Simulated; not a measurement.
# Simulated STM of CO on Rh(111), hcp site

Wanted: filled- and empty-state images of CO on Rh(111), hcp site.

Method: plane-wave DFT, PBE-D3(BJ), built-in PAW, in the first sound run; inputs show where later runs differ.

This is a report of a sequence of runs, with most program output left out.

**1. Set-up**

The cell holds 29 atoms: 27 Rh, 1 O and 1 C. Cell: a = 8.061 Å, b = 8.061 Å, c = 23.988 Å, α = 90.0°, β = 90.0°, γ = 60.0°. Vacuum lies along c.

**2. Relaxing the slab**

The structure is relaxed first, because levels and dipoles at a surface follow the positions of the outer atoms.

input.yaml reads:

```yaml
crystal:
  lattice:
    - [8.0610173055, 0.0, 0.0]
    - [4.0305086528, 6.9810457669, 0.0]
    - [0.0, 0.0, 23.9882020458]
  atoms:
    - { symbol: Rh, position: [0.11111111, 0.11111111, 0.354340854] }
    - { symbol: Rh, position: [0.11111111, 0.44444444, 0.354340854] }
    - { symbol: Rh, position: [0.11111111, 0.77777778, 0.354340854] }
    - { symbol: Rh, position: [0.44444444, 0.11111111, 0.354340854] }
    - { symbol: Rh, position: [0.44444444, 0.44444444, 0.354340854] }
    - { symbol: Rh, position: [0.44444444, 0.77777778, 0.354340854] }
    - { symbol: Rh, position: [0.77777778, 0.11111111, 0.354340854] }
    - { symbol: Rh, position: [0.77777778, 0.44444444, 0.354340854] }
[... 17 atom lines left out ...]
    - { symbol: Rh, position: [0.66666667, 0.33333333, 0.5372583581] }
    - { symbol: Rh, position: [0.66666667, 0.66666667, 0.5372583581] }
    - { symbol: O, position: [0.2222222222, 0.2222222222, 0.645659146] }
    - { symbol: C, position: [0.2222222222, 0.2222222222, 0.5977047391] }
kpoints:
  mp_grid: { grid: [4, 4, 1] }
hamiltonian:
  xc: pbe
  dispersion: d3bj
scf:
  occupations: { method: fermi_dirac, width: 0.1 }
  convergence: { dr2_threshold: 1.0e-08 }
efield:
  axis: 3
  dipole_correction: true
  ramp_position: 0.97
  ramp_width: 0.06
relax:
  f_tol: 0.015
  max_steps: 90
  constraints: [{ sites: [0, 1, 2, 3, 4, 5, 6, 7, 8] }]
output:
  write_potential: true
  write_density: true
  volumetric_format: npy
```

Run with:

```console
$ dft run input.yaml --threads 4 --pin off --max-ram 12288MiB --backend cpu --events-out ev --progress --plain --runs-dir out
```

The job ended after 6.3 min (4 threads of Arm Neoverse V1, shared host; peak memory 6.5 GiB).

This run has no spin polarisation although its electron count is odd.

Relaxation path:

```tsv
step	energy less that of the first step (eV)	largest force component (eV/Å)
1	0.0000	3.5067
2	-0.1743	1.1978
3	-0.2335	0.5363
4	-0.2410	0.0609
5	-0.2412	0.0064
```

The run keeps the 6 symmetry operations that it works with, so distortions that break them were not tested.

The atoms that moved most (Å):

```tsv
atom	dx	dy	dz	length
C29	0.000	0.000	-0.116	0.116
Rh19	-0.023	-0.013	-0.095	0.098
Rh21	0.000	0.027	-0.095	0.098
Rh25	0.023	-0.013	-0.095	0.098
Rh27	-0.003	-0.002	-0.089	0.089
Rh24	0.003	-0.002	-0.089	0.089
Rh26	0.000	0.004	-0.089	0.089
O28	0.000	0.000	-0.076	0.076
```

Final coordinates:

```cif
data_structure
_symmetry_space_group_name_H-M 'P 1'
_symmetry_Int_Tables_number 1
_cell_length_a 8.0610
_cell_length_b 8.0610
_cell_length_c 23.9882
_cell_angle_alpha 90.000
_cell_angle_beta 90.000
_cell_angle_gamma 60.000
_cell_volume 1349.92
loop_
_atom_site_label
_atom_site_type_symbol
_atom_site_fract_x
_atom_site_fract_y
_atom_site_fract_z
_atom_site_occupancy
Rh1 Rh 0.11111 0.11111 0.35434 1
Rh2 Rh 0.11111 0.44444 0.35434 1
Rh3 Rh 0.11111 0.77778 0.35434 1
Rh4 Rh 0.44444 0.11111 0.35434 1
Rh5 Rh 0.44444 0.44444 0.35434 1
Rh6 Rh 0.44444 0.77778 0.35434 1
Rh7 Rh 0.77778 0.11111 0.35434 1
Rh8 Rh 0.77778 0.44444 0.35434 1
Rh9 Rh 0.77778 0.77778 0.35434 1
Rh10 Rh 0.22222 0.22222 0.44411 1
Rh11 Rh 0.22242 0.55472 0.44402 1
Rh12 Rh 0.22242 0.88952 0.44402 1
Rh13 Rh 0.55472 0.22242 0.44402 1
Rh14 Rh 0.55556 0.55556 0.44372 1
Rh15 Rh 0.55472 0.88952 0.44402 1
Rh16 Rh 0.88952 0.22242 0.44402 1
Rh17 Rh 0.88952 0.55472 0.44402 1
Rh18 Rh 0.88889 0.88889 0.44394 1
Rh19 Rh 0.99810 0.99810 0.53331 1
Rh20 Rh 0.99573 0.33547 0.53651 1
Rh21 Rh 0.99810 0.67048 0.53331 1
Rh22 Rh 0.33547 0.99573 0.53651 1
Rh23 Rh 0.33547 0.33547 0.53651 1
Rh24 Rh 0.33388 0.66639 0.53354 1
Rh25 Rh 0.67048 0.99810 0.53331 1
Rh26 Rh 0.66639 0.33388 0.53354 1
Rh27 Rh 0.66639 0.66639 0.53354 1
O28 O 0.22222 0.22222 0.64247 1
C29 C 0.22222 0.22222 0.59285 1
```

This step gave:

- energy at zero smearing: -173693.9750 eV
- work function, upper face: 5.703 eV
- work function, lower face: 5.098 eV
- dipole along the normal: -0.1881 e·Å
- step between the vacuum levels: 0.6050 eV

The relaxation took 5 steps and lowered the energy by 0.24 eV; the largest force on the free atoms ends at 0.0064 eV/Å.

The work function of the upper face is 5.70 eV.

**3. Band densities for the images**

This step: plane-wave DFT, PBE-D3(BJ), built-in PAW; Tersoff-Hamann images.

In the Tersoff-Hamann model the current follows the density of the states between the Fermi level and the bias, at the tip's place. That density is a faint tail, so the mesh is dense, empty bands are added and converged tightly, and narrow windows give the spectrum.

input.yaml reads:

```yaml
crystal:
  lattice:
    - [8.0610173055, 0.0, 0.0]
    - [4.0305086528, 6.9810457669, 0.0]
    - [0.0, 0.0, 23.9882020458]
  atoms:
    - { symbol: Rh, position: [0.1111111122, 0.1111111122, 0.354340854] }
    - { symbol: Rh, position: [0.1111111122, 0.4444444422, 0.354340854] }
    - { symbol: Rh, position: [0.1111111089, 0.7777777789, 0.354340854] }
    - { symbol: Rh, position: [0.4444444422, 0.1111111122, 0.354340854] }
    - { symbol: Rh, position: [0.4444444422, 0.4444444422, 0.354340854] }
    - { symbol: Rh, position: [0.4444444422, 0.7777777822, 0.354340854] }
    - { symbol: Rh, position: [0.7777777789, 0.1111111089, 0.354340854] }
    - { symbol: Rh, position: [0.7777777822, 0.4444444422, 0.354340854] }
[... 17 atom lines left out ...]
    - { symbol: Rh, position: [0.6663920982, 0.3338824702, 0.533543671] }
    - { symbol: Rh, position: [0.6663920982, 0.6663920982, 0.533543671] }
    - { symbol: O, position: [0.2222222222, 0.2222222222, 0.6424728075] }
    - { symbol: C, position: [0.2222222222, 0.2222222222, 0.5928493199] }
kpoints:
  mp_grid: { grid: [12, 12, 1] }
hamiltonian:
  xc: pbe
  dispersion: d3bj
scf:
  occupations: { method: fermi_dirac, width: 0.05 }
  convergence: { dr2_threshold: 1.0e-09 }
  n_extra_bands: 52
efield:
  axis: 3
  dipole_correction: true
  ramp_position: 0.97
  ramp_width: 0.06
output:
  band_densities:
    - { e_range: [-0.3, 0] }
    - { e_range: [-1.0, 0] }
    - { e_range: [-2.0, 0] }
    - { e_range: [0, 0.3] }
    - { e_range: [0, 1.0] }
    - { e_range: [0, 2.0] }
    - { e_range: [-2.0, -1.8] }
    - { e_range: [-1.8, -1.6] }
    - { e_range: [-1.6, -1.4] }
    - { e_range: [-1.4, -1.2] }
    - { e_range: [-1.2, -1.0] }
    - { e_range: [-1.0, -0.8] }
    - { e_range: [-0.8, -0.6] }
    - { e_range: [-0.6, -0.4] }
    - { e_range: [-0.4, -0.2] }
    - { e_range: [-0.2, 0.0] }
    - { e_range: [0.0, 0.2] }
    - { e_range: [0.2, 0.4] }
    - { e_range: [0.4, 0.6] }
    - { e_range: [0.6, 0.8] }
    - { e_range: [0.8, 1.0] }
    - { e_range: [1.0, 1.2] }
    - { e_range: [1.2, 1.4] }
    - { e_range: [1.4, 1.6] }
    - { e_range: [1.6, 1.8] }
    - { e_range: [1.8, 2.0] }
  band_residual_tolerance: 0.0001
  dos: { projected: true, e_range: [-5, 4] }
  write_potential: true
  write_density: true
  volumetric_format: npy
```

Run time: 14 min. Hardware: 4 threads; peak memory 10 GiB; 56 min of CPU time.

Numbers from this step:

```
energy at zero smearing        : -173693.9915 eV
work function, upper face      : 5.678 eV
work function, lower face      : 5.072 eV
dipole along the normal        : -0.1886 e·Å
decay constant at -0.3 V       : 1.329 Å⁻¹
decay constant at -1 V         : 1.351 Å⁻¹
decay constant at -2 V         : 1.403 Å⁻¹
decay constant at +0.3 V       : 1.313 Å⁻¹
decay constant at +1 V         : 1.235 Å⁻¹
decay constant at +2 V         : 1.117 Å⁻¹
step between the vacuum levels : 0.6066 eV
```

Tip height over the top atom over a1 and a2. Constant current at the density 5.442e-09 e/Å^3, sample bias +1 V.

Ten even steps from '0' (4.97 Å) to '9' (5.13 Å):
```
000112233333322110000000000
000001112222211100000000000
000000001111110000000000000
000000000000000000000000000
000000000000000000000000000
000000000000000000000000000
000000000000000000000000000
000000000000000000000000000
000000000000000000000000000
000000000000000000000000000
111100000000000000000000001
122111000000000000000000011
233322100000000000000000012
334433211000000000000000112
445554432100000000000000123
456666543210000000000000123
567777765321000000000000123
567888876532100000000000123
567899987653210000000000123
467899998764310000000000013
457899999875421000000000012
346789999876432100000000012
235678999876532100000000001
134567888876543110000000001
123456777776543210000000000
012334566665433210000000000
001123445554432110000000000
```
Columns: a1 from 0 to 0.963; rows upwards: a2 from 0 to 0.963.

Tip height over the top atom over a1 and a2. Constant current at the density 2.918e-06 e/Å^3, sample bias +2 V.

Ten even steps from '_' (2.94 Å) to '@' (3.15 Å):
```
::....______....::::::::....______....::------==------
--::....____________..____________....::------====----
----::....________________________....::------======--
----::::....______________________....::::----========
------::::......________________......::::------------
------::::::::......................::::::::----------
----::::::::::::::::............::::::::::::::::------
::::::::::::::::::::::::::::::::::::::::::::::::::::::
............::::::::::::::::::::::::::::::::..........
................::::::::----------::::::::............
______________....::::::------------::::::....________
__________________....::::----------::::....__________
..........__________....::::--------::::....__________
::::----::::..________....::::------::::....________..
::==========::..________....::::----::::....________..
--++********++--::________....::::::::::....________::
==++####%%####++==::..______....::::::::....______..::
==**##%%%%%%%%##**==::________..::::::::::..________::
==**##%%@@@@@@%%##**==::________..::::::::..________::
--++##%%@@@@@@@@%%##++--..______....::::::....______..
::++##%%@@@@@@@@@@%%##++::..______..::::::::..______..
::==**##%%@@@@@@@@%%##**==::______....::::::....______
..::==**%%%%@@@@@@%%%%**==::..____....::::::::....____
__..--==**##%%%%%%%%##**==--..____....::::::::::....__
____..--==**##########**==--..____....::::----::::....
..____..::==++++****++++==::..____....::----------::..
....____..::::--======--::::..____....::------------::
```
Columns: a1 from 0 to 0.963; rows upwards: a2 from 0 to 0.963.

Tip height over the top atom over a1 and a2. Constant current at the density 2.917e-09 e/Å^3, sample bias -1 V.

Ten even steps from '0' (4.86 Å) to '9' (5.22 Å):
```
123345566666655433211100011
112233445555544332211100001
111122333444433322111100000
001111222333332221111000000
000011111222222111110000000
100000011111111111000000111
111000000000000000000001111
111110000000000000000011111
222111000000000000000011122
333221110000000000000111223
444332211000000000000112233
455443321100000000000112334
555555432210000000000122345
666666543321000000000123345
677777665432100000000123456
778888776543210000000123456
788888887654321000000123456
788999988765432100000123456
788999998876532110000112356
788999999887643211000112346
678999999987654321000012345
678899999988765321100011235
567889999988765432110011234
456788999988765432110001123
455678888888765543211001123
345567788887765543211000112
234456677777665443211100111
```
Columns: a1 from 0 to 0.963; rows upwards: a2 from 0 to 0.963.

Tip height over the top atom over a1 and a2. Constant current at the density 1.110e-06 e/Å^3, sample bias -2 V.

Values in Å, 12 rows by 16 columns, each cell a mean:
```
2.77 2.82 2.89 2.99 3.06 3.10 3.11 3.07 3.01 2.91 2.83 2.78 2.76 2.75 2.75 2.75
2.75 2.76 2.78 2.82 2.87 2.91 2.93 2.92 2.89 2.84 2.79 2.76 2.75 2.75 2.75 2.75
2.75 2.75 2.75 2.76 2.77 2.79 2.80 2.80 2.80 2.78 2.76 2.75 2.75 2.75 2.75 2.76
2.79 2.78 2.77 2.75 2.75 2.75 2.76 2.76 2.76 2.76 2.75 2.75 2.75 2.76 2.77 2.78
2.90 2.89 2.87 2.82 2.79 2.76 2.75 2.75 2.75 2.75 2.75 2.76 2.77 2.80 2.84 2.88
3.06 3.08 3.06 3.00 2.92 2.84 2.79 2.76 2.75 2.75 2.75 2.76 2.78 2.84 2.92 3.00
3.19 3.22 3.23 3.19 3.12 3.02 2.90 2.81 2.77 2.75 2.75 2.76 2.79 2.87 2.98 3.10
3.24 3.29 3.30 3.30 3.27 3.20 3.07 2.93 2.82 2.77 2.75 2.76 2.78 2.86 2.99 3.13
3.23 3.30 3.31 3.31 3.31 3.29 3.22 3.08 2.93 2.81 2.76 2.75 2.76 2.82 2.94 3.09
3.16 3.26 3.31 3.31 3.31 3.31 3.28 3.18 3.04 2.89 2.79 2.75 2.75 2.78 2.86 3.00
3.02 3.16 3.25 3.30 3.31 3.31 3.29 3.22 3.10 2.95 2.82 2.77 2.75 2.75 2.79 2.87
2.87 2.98 3.10 3.20 3.24 3.25 3.24 3.18 3.09 2.96 2.84 2.78 2.75 2.75 2.76 2.78
```
Columns: a1 from 0 to 0.963; rows upwards: a2 from 0 to 0.963.

Density over a1 and a2. Constant height 5 Å over the top atom, sample bias +1 V.

Ten even steps from '0' (5.03 × 1e-9 e/Å³) to '9' (7.51 × 1e-9 e/Å³):
```
000011223333221100000000000
000000111222111000000000000
000000000111100000000000000
000000000000000000000000000
000000000000000000000000000
000000000000000000000000000
000000000000000000000000000
000000000000000000000000000
000000000000000000000000000
000000000000000000000000000
111000000000000000000000000
111110000000000000000000001
222221100000000000000000011
233332210000000000000000012
344444321100000000000000112
455665543210000000000000123
456777654321000000000000123
457788775432100000000000123
457889887543100000000000013
457899998754210000000000012
356789998765321000000000012
245789999875421000000000001
234678898876432100000000001
123467788776432100000000000
112345677765432110000000000
011234555555432110000000000
001122344444322110000000000
```
Columns: a1 from 0 to 0.963; rows upwards: a2 from 0 to 0.963.

Local density of states 4 A over the top atom against energy, zero at the Fermi level; values in e/(Å³ eV):

```tsv
energy (eV)	mean over the cell	over O (atom 28)	over C (atom 29)
-1.90	1.9e-8	4.7e-8	4.7e-8
-1.70	2.3e-8	6.1e-8	6.1e-8
-1.50	3.0e-8	4.7e-8	4.7e-8
-1.30	1.9e-8	3.3e-8	3.3e-8
-1.10	1.9e-8	4.4e-8	4.4e-8
-0.90	3.5e-8	7.2e-8	7.2e-8
-0.70	4.2e-8	9.1e-8	9.1e-8
-0.50	3.3e-8	6.7e-8	6.7e-8
-0.30	5.4e-8	1.2e-7	1.2e-7
-0.10	4.8e-8	9.8e-8	9.8e-8
0.10	4.5e-8	8.0e-8	8.0e-8
0.30	7.2e-8	9.5e-8	9.5e-8
0.50	4.6e-8	6.4e-8	6.4e-8
0.70	6.8e-8	9.4e-8	9.4e-8
0.90	8.0e-8	1.5e-7	1.5e-7
1.10	1.1e-7	1.8e-7	1.8e-7
1.30	2.0e-7	3.4e-7	3.4e-7
1.50	2.3e-7	1.5e-7	1.5e-7
1.70	2.2e-7	2.5e-7	2.5e-7
1.90	4.6e-7	4.6e-7	4.6e-7
```

States from 0 to 0.3 eV. Table of planar mean of the window's density by height over the top atom:

```tsv
height over the top atom (Å)	planar mean of the window's density (e/Å³)
1.50	1.7e-5
1.75	8.2e-6
2.00	4.0e-6
2.25	2.0e-6
2.50	9.7e-7
2.75	4.8e-7
3.00	2.4e-7
3.25	1.2e-7
3.50	6.4e-8
3.75	3.3e-8
4.00	1.7e-8
4.25	8.8e-9
4.50	4.6e-9
4.75	2.4e-9
5.00	1.3e-9
5.25	6.8e-10
5.50	3.6e-10
5.75	2.0e-10
6.00	1.1e-10
6.25	6.2e-11
6.50	3.8e-11
6.75	2.6e-11
7.00	2.2e-11
```

Projected DOS per atom over height of the atomic layer and energy from the Fermi level. Layers: Rh9 Rh9 Rh9 C O from below.

Ten even steps from '0' (0.03 states/eV) to '9' (2.43 states/eV), each cell a mean:
```
00031
00021
00031
00010
00010
00000
00000
21200
68600
87700
66500
44400
95901
63602
73701
96801
87701
67700
55500
33400
34300
58501
```
Columns: height of the atomic layer (Å) from 8.5 to 15.4 (not evenly spaced); rows upwards: energy from the Fermi level (eV) from -4.97 to 3.92.

Band density in the ca plane at fractional y = 0.222, with atoms of Rh and O and C within 0.2 Å of it.

Ten steps, logarithmic in the rise over the least value, from '0' (0.00 Å⁻³) to '9' (0.31 Å⁻³), each cell a mean:
```
00001223332157786312333211000000000000000000
00001111211258997311111110000000000000000000
00001111111258996311111110000000000000000000
00001122321258886312222211000000000000000000
00001234543135654224443221000000000000000000
00001234664212321135654321000000000000000000
00001234564123332135544321000000000000000000
00001233442146665223443211000000000000000000
00001122221268987311222110000000000000000000
00001111111258996311111110000000000000000000
00001122221258997311222211000000000000000000
00001233442146675313333221000000000000000000
00011344554223333124554321000000000000000000
00012345664212322134654321000000000000000000
00011234543135664223443321022100000000000000
00001222221258887311222331255200000000000000
00001121111268997411111332365100000000000000
00001222111268997411111331365200000000000000
00011233332257886312332331244100000000000000
00011334553224553124553321011000000000000000
00012345664212221134654321000000000000000000
00011234553124443124544321000000000000000000
```
Columns run along c (16.0 Å, from fractional 0.23 to 0.90 of the cell), rows up along a (8.1 Å). Atoms in or near the plane, at fractional coordinates: Rh at (0.44, 0.22), Rh at (0.44, 0.55), Rh at (0.44, 0.89), O at (0.64, 0.22), C at (0.59, 0.22).

Band density in the ca plane at fractional y = 0.222, with atoms of Rh and O and C within 0.2 Å of it.

Ten steps, logarithmic in the rise over the least value, from '0' (0.00 Å⁻³) to '9' (0.81 Å⁻³), each cell a mean:
```
00001234432257886323443321000000000000000000
00001222221368997422222211000000000000000000
00001122221368997421222211000000000000000000
00001233332258887322333211000000000000000000
00001235554235664234554321000000000000000000
00011345665212332146654321000000000000000000
00011345665223432235654321000000000000000000
00001234443246775324444321000000000000000000
00001223322268997422332211000000000000000000
00001122221368997421222211000000000000000000
00001223322268997422232211000000000000000000
00011234443246775323444321000000000000000000
00012345664223443135654321000000000000000000
00012345665212332135664321000000000000000000
00012345553235664224543321122100000000000000
00011233332258887322332331365200000000000000
00011222221368997411111332475200000000000000
00011222222368997411222331476200000000000000
00011234432257886323333331254200000000000000
00012345654234553234554321011100000000000000
00012345665212332135664321000000000000000000
00011345554224553235554321000000000000000000
```
Columns run along c (16.0 Å, from fractional 0.23 to 0.90 of the cell), rows up along a (8.1 Å). Atoms in or near the plane, at fractional coordinates: Rh at (0.44, 0.22), Rh at (0.44, 0.55), Rh at (0.44, 0.89), O at (0.64, 0.22), C at (0.59, 0.22).

(Continued in part 2 of 2.)

[Logs are printed without paths, hosts, clocks, repeated set-up lines and the standing remarks that a program may print on its own settings, such as how far it seeks lower states.]

[Hosts, paths, dates, database ids (printed as entryN), source tags and the programs' standing remarks are cut or masked in the printed files.]
